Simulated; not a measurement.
**A faulty run on twisted Zr2CO2 MXene/1T-TaS2 bilayer, 87.80° (104 atoms)**

Program: an electronic-structure code. The cell: 13 C, 26 Zr, 26 O, 13 Ta and 26 S.

input.yaml

```yaml
crystal:
  lattice:
    - [12.0245, 0.0, 0.0]
    - [-6.01225, 10.41352, 0.0]
    - [0.0, 0.0, 22.57]
  atoms:
    - { symbol: C, position: [0.00113, 0.99964, 0.36737], spin: 2.0 }
    - { symbol: Zr, position: [0.13062, 0.18087, 0.42861] }
    - { symbol: Zr, position: [0.17892, 0.05001, 0.30706] }
    - { symbol: O, position: [0.17937, 0.05053, 0.4692] }
    - { symbol: O, position: [0.12813, 0.18028, 0.26584] }
    - { symbol: C, position: [0.07598, 0.30734, 0.36718] }
    - { symbol: Zr, position: [0.20552, 0.48795, 0.429] }
    - { symbol: Zr, position: [0.25587, 0.35946, 0.30711] }
    - { symbol: O, position: [0.25787, 0.36009, 0.46957] }
    - { symbol: O, position: [0.20673, 0.4893, 0.26597] }
    - { symbol: C, position: [0.15635, 0.61626, 0.36754] }
    - { symbol: Zr, position: [0.28185, 0.79581, 0.42888] }
    - { symbol: Zr, position: [0.33235, 0.66435, 0.30681] }
    - { symbol: O, position: [0.33252, 0.66578, 0.47032] }
    - { symbol: O, position: [0.28241, 0.79463, 0.26596] }
    - { symbol: C, position: [0.22995, 0.92233, 0.36715] }
    - { symbol: Zr, position: [0.35955, 0.10331, 0.42865] }
    - { symbol: Zr, position: [0.41048, 0.97316, 0.30713] }
    [... 80 atom lines left out ...]
    - { symbol: Ta, position: [0.1702, 0.81171, 0.66646] }
    - { symbol: S, position: [0.35018, 0.93925, 0.73358] }
    - { symbol: S, position: [0.30003, 0.76186, 0.59878] }
    - { symbol: Ta, position: [0.2473, 0.58012, 0.66645] }
    - { symbol: S, position: [0.42635, 0.70886, 0.73435] }
    - { symbol: S, position: [0.37536, 0.52925, 0.59893] }
kpoints:
  mp_grid: { grid: [1, 1, 1] }
hamiltonian:
  xc: pbe
  dispersion: d4
scf:
  occupations: { method: gaussian, width: 0.05 }
  max_iter: 50
output:
  forces: true
```

On the command line:

```sh
$ dft run input.yaml --threads 8 --pin off --max-ram 15872MiB --backend cpu --events-out ev --progress --plain --runs-dir out
```

Log:

```text
Error: inconsistent input (magnetization.spin_polarized): false but per-atom `spin:`, `per_species`, `initial_magnetization`, `magnetic_field`, or `spin_locking` is set
```

Wall time 0.02 s (8 threads of Intel Xeon Platinum 8488C (Sapphire Rapids), shared host); peak memory 0.042 GiB.

Q: Name the fault and the fix.

A moment without spin polarisation: crystal.atoms[0].spin = 2.0 and starting moments = "other".

The fix is to switch spin polarisation on, or take the moment out.

The program refused it before any cycle.

[Logs are printed without paths, hosts, clocks, repeated set-up lines and the standing remarks that a program may print on its own settings, such as how far it seeks lower states.]

[Hosts, paths, dates, database ids (printed as entryN), source tags and the programs' standing remarks are cut or masked in the printed files.]
